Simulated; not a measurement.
# Mg on Zr(0001): change of the work function, part 2 of 6

Aim: the work function of Zr(0001) at several coverages of Mg (fcc site), and the dipole that each adsorbate carries.

Plane-wave DFT, PBEsol, built-in PAW.

So far, work function, upper face (eV): step 2 (the clean slab) 4.24.

**3. Adsorbate added, k-mesh 4×4×1, coverage 0.111 ML**

System of this step: Mg/Zr(0001). The cell holds 37 atoms: 36 Zr and 1 Mg. Cell: a = 9.690 Å, b = 9.690 Å, c = 28.311 Å, α = 90.0°, β = 90.0°, γ = 60.0°. Vacuum lies along c.

The clean slab as it ended is repeated in the plane and the adsorbate is set on one face; the cell's size fixes the coverage, and the k-mesh shrinks with it to keep the sampling density about even. Adsorbate and upper layers relax, since the dipole depends on the height.

Input file input.yaml:

```yaml
crystal:
  lattice:
    - [9.69, 0.0, 0.0]
    - [4.845, 8.3917861626, 0.0]
    - [0.0, 0.0, 28.3107471241]
  atoms:
    - { symbol: Zr, position: [0.2222222222, 0.2222222222, 0.3179004765] }
    - { symbol: Zr, position: [0.0, 0.0, 0.4087739172] }
    - { symbol: Zr, position: [0.2222222222, 0.2222222222, 0.5008387363] }
    - { symbol: Zr, position: [0.0, 0.0, 0.5851626205] }
    - { symbol: Zr, position: [0.2222222222, 0.5555555556, 0.3179004765] }
    - { symbol: Zr, position: [0.0, 0.3333333333, 0.4087739172] }
    - { symbol: Zr, position: [0.2222222222, 0.5555555556, 0.5008387363] }
    - { symbol: Zr, position: [0.0, 0.3333333333, 0.5851626205] }
    - { symbol: Zr, position: [0.2222222222, 0.8888888889, 0.3179004765] }
    - { symbol: Zr, position: [0.0, 0.6666666667, 0.4087739172] }
    - { symbol: Zr, position: [0.2222222222, 0.8888888889, 0.5008387363] }
    - { symbol: Zr, position: [0.0, 0.6666666667, 0.5851626205] }
    - { symbol: Zr, position: [0.5555555556, 0.2222222222, 0.3179004765] }
    - { symbol: Zr, position: [0.3333333333, 0.0, 0.4087739172] }
    - { symbol: Zr, position: [0.5555555556, 0.2222222222, 0.5008387363] }
    - { symbol: Zr, position: [0.3333333333, 0.0, 0.5851626205] }
    - { symbol: Zr, position: [0.5555555556, 0.5555555556, 0.3179004765] }
    - { symbol: Zr, position: [0.3333333333, 0.3333333333, 0.4087739172] }
    - { symbol: Zr, position: [0.5555555556, 0.5555555556, 0.5008387363] }
    - { symbol: Zr, position: [0.3333333333, 0.3333333333, 0.5851626205] }
    - { symbol: Zr, position: [0.5555555556, 0.8888888889, 0.3179004765] }
    - { symbol: Zr, position: [0.3333333333, 0.6666666667, 0.4087739172] }
    - { symbol: Zr, position: [0.5555555556, 0.8888888889, 0.5008387363] }
    - { symbol: Zr, position: [0.3333333333, 0.6666666667, 0.5851626205] }
    - { symbol: Zr, position: [0.8888888889, 0.2222222222, 0.3179004765] }
    - { symbol: Zr, position: [0.6666666667, 0.0, 0.4087739172] }
    - { symbol: Zr, position: [0.8888888889, 0.2222222222, 0.5008387363] }
    - { symbol: Zr, position: [0.6666666667, 0.0, 0.5851626205] }
    - { symbol: Zr, position: [0.8888888889, 0.5555555556, 0.3179004765] }
    - { symbol: Zr, position: [0.6666666667, 0.3333333333, 0.4087739172] }
    - { symbol: Zr, position: [0.8888888889, 0.5555555556, 0.5008387363] }
    - { symbol: Zr, position: [0.6666666667, 0.3333333333, 0.5851626205] }
    - { symbol: Zr, position: [0.8888888889, 0.8888888889, 0.3179004765] }
    - { symbol: Zr, position: [0.6666666667, 0.6666666667, 0.4087739172] }
    - { symbol: Zr, position: [0.8888888889, 0.8888888889, 0.5008387363] }
    - { symbol: Zr, position: [0.6666666667, 0.6666666667, 0.5851626205] }
    - { symbol: Mg, position: [0.1111111111, 0.1111111111, 0.6820995235] }
kpoints:
  mp_grid: { grid: [4, 4, 1] }
hamiltonian:
  xc: pbesol
scf:
  occupations: { method: fermi_dirac, width: 0.1 }
  convergence: { dr2_threshold: 1.0e-08 }
efield:
  axis: 3
  dipole_correction: true
  ramp_position: 0.97
  ramp_width: 0.06
relax:
  f_tol: 0.02
  max_steps: 60
  constraints:
    - { sites: [0, 1, 4, 5, 8, 9, 12, 13, 16, 17, 20, 21, 24, 25, 28, 29, 32, 33] }
output:
  bader: true
  write_potential: true
  write_density: true
  volumetric_format: npy
```

Run with:

```
dft run input.yaml --threads 4 --pin off --max-ram 12288MiB --backend cpu --events-out ev --progress --plain --runs-dir out
```

Numbers of over 12 decimals in the logs are rounded to 6 here.

What it wrote:

```text
[...]
Crystal: 37 atoms, lattice volume = 2302.128 Å³
Basis set: ecut = 420 eV, 44903 PW (Γ), exchange–correlation on 144×144×384 points (8 copies of the dense FFT grid, shifted against one another)
Bands: 266, of which v1, the nominal top of the filled ones, is band 221 counted from 1 (220 counted from 0)
Symmetry: 6 space group operations
[...]
k-points: 4 of 16 (time reversal used)
[...]
SCF iter   1: F=—  HF=-150525.290426 eV  |F-HF|=—  |Δ(HF+E_count)|=         —  Δρ=5.02e-3  dr2=7.15e0  ethr=1.77e-3  p=0.227 e·Å  D=1.78e-2 V/Å  ΔV_dip=-0.51 eV  dr2_dipole=3.27e-2  V_vac-E_F(+/−)=3.74/4.25 eV  ⟨swp⟩=10.2  Hψ=5271  notcnv=0
[...]
SCF iter  10: F=-150525.080308 eV  HF=-150525.080308 eV  |F-HF|=5.68e-9  |Δ(HF+E_count)|=   5.28e-8  Δρ=3.39e-7  dr2=9.73e-9  ethr=2.26e-12  p=0.287 e·Å  D=2.26e-2 V/Å  ΔV_dip=-0.64 eV  dr2_dipole=2.40e-10  V_vac-E_F(+/−)=3.62/4.26 eV  ⟨swp⟩=13.0  Hψ=9214  notcnv=0
SCF 1 converged in 10 iterations: F = -150525.080308 eV  dr2 = 9.73e-9
[...]
relax step   1: F+E_penalty+E_count = -150525.08030846 eV  Δ(F+E_penalty+E_count) = +0.000e0 eV  max|allowed force component| = 7.408e-1 eV/Å  Δτ_max = 0.0000 Å  (10 SCF iters, accepted)
[...]
SCF iter  10: F=-150525.196880 eV  HF=-150525.196880 eV  |F-HF|=8.15e-10  |Δ(HF+E_count)|=   1.34e-8  Δρ=1.66e-7  dr2=1.77e-9  ethr=2.26e-12  p=0.269 e·Å  D=2.11e-2 V/Å  ΔV_dip=-0.60 eV  dr2_dipole=3.12e-11  V_vac-E_F(+/−)=3.67/4.26 eV  ⟨swp⟩=10.0  Hψ=6667  notcnv=0
SCF 2 converged in 10 iterations: F = -150525.196880 eV  dr2 = 1.77e-9
relax step   2: F+E_penalty+E_count = -150525.19688023 eV  Δ(F+E_penalty+E_count) = -1.166e-1 eV  max|allowed force component| = 5.293e-1 eV/Å  Δτ_max = 0.1556 Å  (10 SCF iters, accepted)
SCF iter   1: F=—  HF=-150525.272599 eV  |F-HF|=—  |Δ(HF+E_count)|=         —  Δρ=1.23e-3  dr2=5.54e-1  ethr=1.20e-3  p=0.269 e·Å  D=2.11e-2 V/Å  ΔV_dip=-0.60 eV  dr2_dipole=1.43e-1  V_vac-E_F(+/−)=3.67/4.27 eV  ⟨swp⟩=4.5  Hψ=2044  notcnv=0
[...]
SCF iter   9: F=-150525.256254 eV  HF=-150525.256254 eV  |F-HF|=5.30e-9  |Δ(HF+E_count)|=   6.72e-8  Δρ=2.43e-7  dr2=4.39e-9  ethr=2.26e-12  p=0.241 e·Å  D=1.89e-2 V/Å  ΔV_dip=-0.54 eV  dr2_dipole=1.01e-9  V_vac-E_F(+/−)=3.73/4.27 eV  ⟨swp⟩=12.5  Hψ=8099  notcnv=0
SCF 3 converged in 9 iterations: F = -150525.256254 eV  dr2 = 4.39e-9
relax step   3: F+E_penalty+E_count = -150525.25625366 eV  Δ(F+E_penalty+E_count) = -5.937e-2 eV  max|allowed force component| = 1.040e-1 eV/Å  Δτ_max = 0.1966 Å  (9 SCF iters, accepted)
[...]
relax step   4: F+E_penalty+E_count = -150525.26044589 eV  Δ(F+E_penalty+E_count) = -4.192e-3 eV  max|allowed force component| = 2.371e-2 eV/Å  Δτ_max = 0.0271 Å  (8 SCF iters, accepted)
SCF iter   1: F=—  HF=-150525.262442 eV  |F-HF|=—  |Δ(HF+E_count)|=         —  Δρ=3.56e-4  dr2=2.61e-2  ethr=8.87e-5  p=0.247 e·Å  D=1.94e-2 V/Å  ΔV_dip=-0.55 eV  dr2_dipole=1.91e-3  V_vac-E_F(+/−)=3.72/4.27 eV  ⟨swp⟩=2.0  Hψ=1475  notcnv=0
[...]
SCF iter   8: F=-150525.261114 eV  HF=-150525.261114 eV  |F-HF|=5.33e-9  |Δ(HF+E_count)|=   1.39e-8  Δρ=1.59e-7  dr2=1.67e-9  ethr=2.26e-12  p=0.246 e·Å  D=1.94e-2 V/Å  ΔV_dip=-0.55 eV  dr2_dipole=5.65e-12  V_vac-E_F(+/−)=3.72/4.27 eV  ⟨swp⟩=10.8  Hψ=7663  notcnv=0
SCF 5 converged in 8 iterations: F = -150525.261114 eV  dr2 = 1.67e-9
relax step   5: F+E_penalty+E_count = -150525.26111423 eV  Δ(F+E_penalty+E_count) = -6.683e-4 eV  max|allowed force component| = 1.760e-2 eV/Å  Δτ_max = 0.0089 Å  (8 SCF iters, accepted)
NSCF: frozen V_eff on 4 k-points
[...]
SCF converged after 8 iterations
Free energy (F): -150525.261114 eV
[...]
Internal energy: -150523.310014 eV  (E = F + TS)
E sigma→0 (E₀):  -150524.285564 eV
Entropy (-TS):   -1.951100 eV (-52.732 meV/atom)
Fermi energy:    2.689246 eV
Dipole field:    D = 0.019370 V/Å  (p = 0.246430 e·Å, saw-weighted, corrected)
Work function:   Φ+ = 3.7171 eV   Φ− = 4.2654 eV
[...]
--- Forces (eV/Å), atoms counted from 1 ---
  atom   1  Zr    -0.01595451    -0.00921134     0.60693497
  atom   2  Zr    -0.00337215    -0.00194691    -0.66937692
  atom   3  Zr    -0.01523921    -0.00879836     0.00719700
  atom   4  Zr     0.00497377     0.00287161    -0.00644175
  atom   5  Zr    -0.01707914     0.00986065     0.64985618
  atom   6  Zr    -0.00000000     0.00389383    -0.66937692
  atom   7  Zr     0.00099603    -0.00057506     0.00163702
  atom   8  Zr     0.00000000    -0.00574321    -0.00644175
  atom   9  Zr     0.00000000     0.01842269     0.60693497
  atom  10  Zr     0.06457573    -0.03728281    -0.62241737
  atom  11  Zr     0.00000000     0.01759672     0.00719700
  atom  12  Zr    -0.00103912     0.00059994     0.00538070
  atom  13  Zr     0.00000000    -0.01972129     0.64985618
  atom  14  Zr     0.00337215    -0.00194691    -0.66937692
  atom  15  Zr    -0.00000000     0.00115012     0.00163702
  atom  16  Zr    -0.00497377     0.00287161    -0.00644175
  atom  17  Zr     0.01707914     0.00986065     0.64985618
  atom  18  Zr     0.03053617     0.01763006    -0.58238234
  atom  19  Zr    -0.00099603    -0.00057506     0.00163702
  atom  20  Zr     0.00558176     0.00322263    -0.00134586
  atom  21  Zr    -0.00818665     0.00472657     0.62035554
  atom  22  Zr     0.00000000    -0.03526013    -0.58238234
  atom  23  Zr    -0.00255317     0.00147407    -0.00582786
  atom  24  Zr    -0.00000000    -0.00644526    -0.00134586
  atom  25  Zr     0.01595451    -0.00921134     0.60693497
  atom  26  Zr     0.00000000     0.07456563    -0.62241737
  atom  27  Zr     0.01523921    -0.00879836     0.00719700
  atom  28  Zr     0.00000000    -0.00119987     0.00538070
  atom  29  Zr    -0.00000000    -0.00945313     0.62035554
  atom  30  Zr    -0.03053617     0.01763006    -0.58238234
  atom  31  Zr    -0.00000000    -0.00294815    -0.00582786
  atom  32  Zr    -0.00558176     0.00322263    -0.00134586
  atom  33  Zr     0.00818665     0.00472657     0.62035554
  atom  34  Zr    -0.06457573    -0.03728281    -0.62241737
  atom  35  Zr     0.00255317     0.00147407    -0.00582786
  atom  36  Zr     0.00103912     0.00059994     0.00538070
  atom  37  Mg     0.00000000    -0.00000000    -0.01070104
  max |Σ_I F_I| component: 6.89e-6 eV/Å
--- Band table (eV) ---
  k-point 0: bands = [... 217 lower, 2.7526, 2.7720, 2.7720, 2.7843, 2.8204, 2.8204, 2.8212, 2.8216, ... 41 higher]
  k-point 1: bands = [... 217 lower, 2.5897, 2.5986, 2.6430, 2.6557, 2.6799, 2.7533, 2.8389, 2.8403, ... 41 higher]
  k-point 2: bands = [... 217 lower, 2.5592, 2.5720, 2.6482, 2.6823, 2.7050, 2.7148, 2.7254, 2.7731, ... 41 higher]
  k-point 3: bands = [... 217 lower, 2.5350, 2.6000, 2.6255, 2.6461, 2.6710, 2.7121, 2.7145, 2.7497, ... 41 higher]
--- Relaxed structure (5 steps of the walk, 5 accepted, 0 SCFs on fresh bases) ---
  F+E_penalty+E_count = -150525.26111423 eV   max|allowed force component| = 1.760e-2 eV/Å
  atoms:
    - { symbol: Zr, position: [0.222222, 0.222222, 0.3179004765] }
    - { symbol: Zr, position: [1.1111101403313757e-11, 1.1111101403313758e-11, 0.408774] }
    - { symbol: Zr, position: [0.223326, 0.223326, 0.499490] }
    - { symbol: Zr, position: [9.299822636402372e-5, 9.299822636402363e-5, 0.583532] }
    - { symbol: Zr, position: [0.222222, 0.555556, 0.3179004765] }
    - { symbol: Zr, position: [1.1111084274872951e-11, 0.333333, 0.408774] }
    - { symbol: Zr, position: [0.221488, 0.555923, 0.502305] }
    - { symbol: Zr, position: [9.299822636404942e-5, 0.333147, 0.583532] }
    - { symbol: Zr, position: [0.222222, 0.888889, 0.3179004765] }
    - { symbol: Zr, position: [-2.2222279572048365e-11, 0.666667, 0.408774] }
    - { symbol: Zr, position: [0.223326, 0.886681, 0.499490] }
    - { symbol: Zr, position: [-0.00221883, 0.667776, 0.586643] }
    - { symbol: Zr, position: [0.555556, 0.222222, 0.3179004765] }
    - { symbol: Zr, position: [0.333333, 1.1111101403313758e-11, 0.408774] }
    - { symbol: Zr, position: [0.555923, 0.221488, 0.502305] }
    - { symbol: Zr, position: [0.333147, 9.299822636402363e-5, 0.583532] }
    - { symbol: Zr, position: [0.555556, 0.555556, 0.3179004765] }
    - { symbol: Zr, position: [0.333333, 0.333333, 0.408774] }
    - { symbol: Zr, position: [0.555923, 0.555923, 0.502305] }
    - { symbol: Zr, position: [0.330979, 0.330979, 0.587278] }
    - { symbol: Zr, position: [0.555556, 0.888889, 0.3179004765] }
    - { symbol: Zr, position: [0.333333, 0.666667, 0.408774] }
    - { symbol: Zr, position: [0.559846, 0.886744, 0.499596] }
    - { symbol: Zr, position: [0.330979, 0.671375, 0.587278] }
    - { symbol: Zr, position: [0.888889, 0.222222, 0.3179004765] }
    - { symbol: Zr, position: [0.666667, -2.2222234688031943e-11, 0.408774] }
    - { symbol: Zr, position: [0.886681, 0.223326, 0.499490] }
    - { symbol: Zr, position: [0.667776, -0.00221883, 0.586643] }
    - { symbol: Zr, position: [0.888889, 0.555556, 0.3179004765] }
    - { symbol: Zr, position: [0.666667, 0.333333, 0.408774] }
    - { symbol: Zr, position: [0.886744, 0.559846, 0.499596] }
    - { symbol: Zr, position: [0.671375, 0.330979, 0.587278] }
    - { symbol: Zr, position: [0.888889, 0.888889, 0.3179004765] }
    - { symbol: Zr, position: [0.666667, 0.666667, 0.408774] }
    - { symbol: Zr, position: [0.886744, 0.886744, 0.499596] }
    - { symbol: Zr, position: [0.667776, 0.667776, 0.586643] }
    - { symbol: Mg, position: [0.111111, 0.111111, 0.669577] }
--- Bader charges: 37 sites ---
  site symbol  charge [e]  shift [e]
     0     Zr     -0.0589     0.0000
     1     Zr      0.0691     0.0000
     2     Zr      0.0723     0.0000
     3     Zr     -0.1852     0.0001
     4     Zr     -0.0587     0.0000
     5     Zr      0.0691     0.0000
     6     Zr      0.1334     0.0000
     7     Zr     -0.1852     0.0001
     8     Zr     -0.0589     0.0000
     9     Zr      0.0602     0.0000
    10     Zr      0.0723     0.0000
    11     Zr     -0.1173     0.0000
    12     Zr     -0.0587     0.0000
    13     Zr      0.0691     0.0000
    14     Zr      0.1334     0.0000
    15     Zr     -0.1852     0.0001
    16     Zr     -0.0587     0.0000
    17     Zr      0.0423     0.0000
    18     Zr      0.1334     0.0000
    19     Zr     -0.0855     0.0000
    20     Zr     -0.0598     0.0000
    21     Zr      0.0423     0.0000
    22     Zr      0.0858     0.0000
    23     Zr     -0.0855     0.0000
    24     Zr     -0.0589     0.0000
    25     Zr      0.0602     0.0000
    26     Zr      0.0723     0.0000
    27     Zr     -0.1173     0.0000
    28     Zr     -0.0598     0.0000
    29     Zr      0.0423     0.0000
    30     Zr      0.0858     0.0000
    31     Zr     -0.0855     0.0000
    32     Zr     -0.0598     0.0000
    33     Zr      0.0602     0.0000
    34     Zr      0.0858     0.0000
    35     Zr     -0.1173     0.0000
    36     Mg      0.3071     0.0002
  estimated error of the sums over rays = 5.5e-4 e
```

Wall time 10 min (4 threads of Arm Neoverse V2, shared host); peak memory 9.8 GiB; 31 min of CPU time.

The steps of the relaxation:

```
step  energy less that of the first step (eV)  largest force component (eV/Å)
   1                                   0.0000                          0.7408
   2                                  -0.1166                          0.5293
   3                                  -0.1759                          0.1040
   4                                  -0.1801                          0.0237
   5                                  -0.1808                          0.0176
```

Forces are held to the 6 operations that the run works with; a distortion that breaks them can't arise in this run.

The atoms that moved most (Å):

```csv
atom,dx,dy,dz,length
Mg37,0.000,0.000,-0.355,0.355
Zr20,-0.034,-0.020,0.060,0.072
Zr24,0.000,0.040,0.060,0.072
Zr32,0.034,-0.020,0.060,0.072
Zr31,0.000,0.036,-0.035,0.050
Zr35,-0.031,-0.018,-0.035,0.050
Zr23,0.031,-0.018,-0.035,0.050
Zr8,0.000,-0.002,-0.046,0.046
```

Final coordinates:

```xyz
37
Lattice="9.6900 0.0000 0.0000 4.8450 8.3918 0.0000 0.0000 0.0000 28.3107" Properties=species:S:1:pos:R:3
Zr    3.2300    1.8648    9.0000
Zr    0.0000    0.0000   11.5727
Zr    3.2460    1.8741   14.1409
Zr    0.0014    0.0008   16.5202
Zr    4.8450    4.6621    9.0000
Zr    1.6150    2.7973   11.5727
Zr    4.8397    4.6652   14.2206
Zr    1.6150    2.7957   16.5202
Zr    6.4600    7.4594    9.0000
Zr    3.2300    5.5945   11.5727
Zr    6.4600    7.4408   14.1409
Zr    3.2139    5.6038   16.6083
Zr    6.4600    1.8648    9.0000
Zr    3.2300    0.0000   11.5727
Zr    6.4600    1.8587   14.2206
Zr    3.2286    0.0008   16.5202
Zr    8.0750    4.6621    9.0000
Zr    4.8450    2.7973   11.5727
Zr    8.0803    4.6652   14.2206
Zr    4.8108    2.7775   16.6263
Zr    9.6900    7.4594    9.0000
Zr    6.4600    5.5945   11.5727
Zr    9.7212    7.4414   14.1439
Zr    6.4600    5.6340   16.6263
Zr    9.6900    1.8648    9.0000
Zr    6.4600    0.0000   11.5727
Zr    9.6740    1.8741   14.1409
Zr    6.4600   -0.0186   16.6083
Zr   11.3050    4.6621    9.0000
Zr    8.0750    2.7973   11.5727
Zr   11.3050    4.6981   14.1439
Zr    8.1092    2.7775   16.6263
Zr   12.9200    7.4594    9.0000
Zr    9.6900    5.5945   11.5727
Zr   12.8888    7.4414   14.1439
Zr    9.7061    5.6038   16.6083
Mg    1.6150    0.9324   18.9562
```

Numbers from this step:

| Property | Result |
| --- | --- |
| energy at zero smearing | -150524.2856 eV |
| work function, upper face | 3.717 eV |
| work function, lower face | 4.265 eV |
| dipole along the normal | 0.2464 e·Å |
| step between the vacuum levels | -0.5484 eV |

Running mean over 2.573 Å of the planar mean; the ramp of the sawtooth is left out. Electron's electrostatic potential energy less the Fermi level against z:

| z (Å) | electron's electrostatic potential energy less the Fermi level (eV) |
| --- | --- |
| 4 | 4.26 |
| 5 | 4.24 |
| 6 | 4.01 |
| 7 | 2.22 |
| 8 | -5.04 |
| 9 | -8.36 |
| 10 | -8.22 |
| 11 | -8.17 |
| 12 | -8.19 |
| 13 | -8.09 |
| 14 | -8.25 |
| 15 | -9.17 |
| 16 | -8.94 |
| 17 | -7.90 |
| 18 | -2.19 |
| 19 | 2.41 |
| 20 | 3.16 |
| 21 | 3.62 |
| 22 | 3.71 |
| 23 | 3.72 |
| 24 | 3.72 |
| 25 | 3.72 |

The relaxation took 5 steps and lowered the energy by 0.18 eV; the largest force on the free atoms ends at 0.018 eV/Å.

The covered face has 3.72 eV, -0.52 eV against the clean one; the bare back face has moved by +0.00 eV, a measure of how thin the slab is.

(Continued in part 3 of 6.)

[Logs are printed without paths, hosts, clocks, repeated set-up lines and the standing remarks that a program may print on its own settings, such as how far it seeks lower states.]

[Hosts, paths, dates, database ids (printed as entryN), source tags and the programs' standing remarks are cut or masked in the printed files.]

[Maps of the electrostatic potential energy from the program leave out the sawtooth potential of an applied field or a dipole correction, so their vacuum need not be flat; planar profiles and work functions include it.]
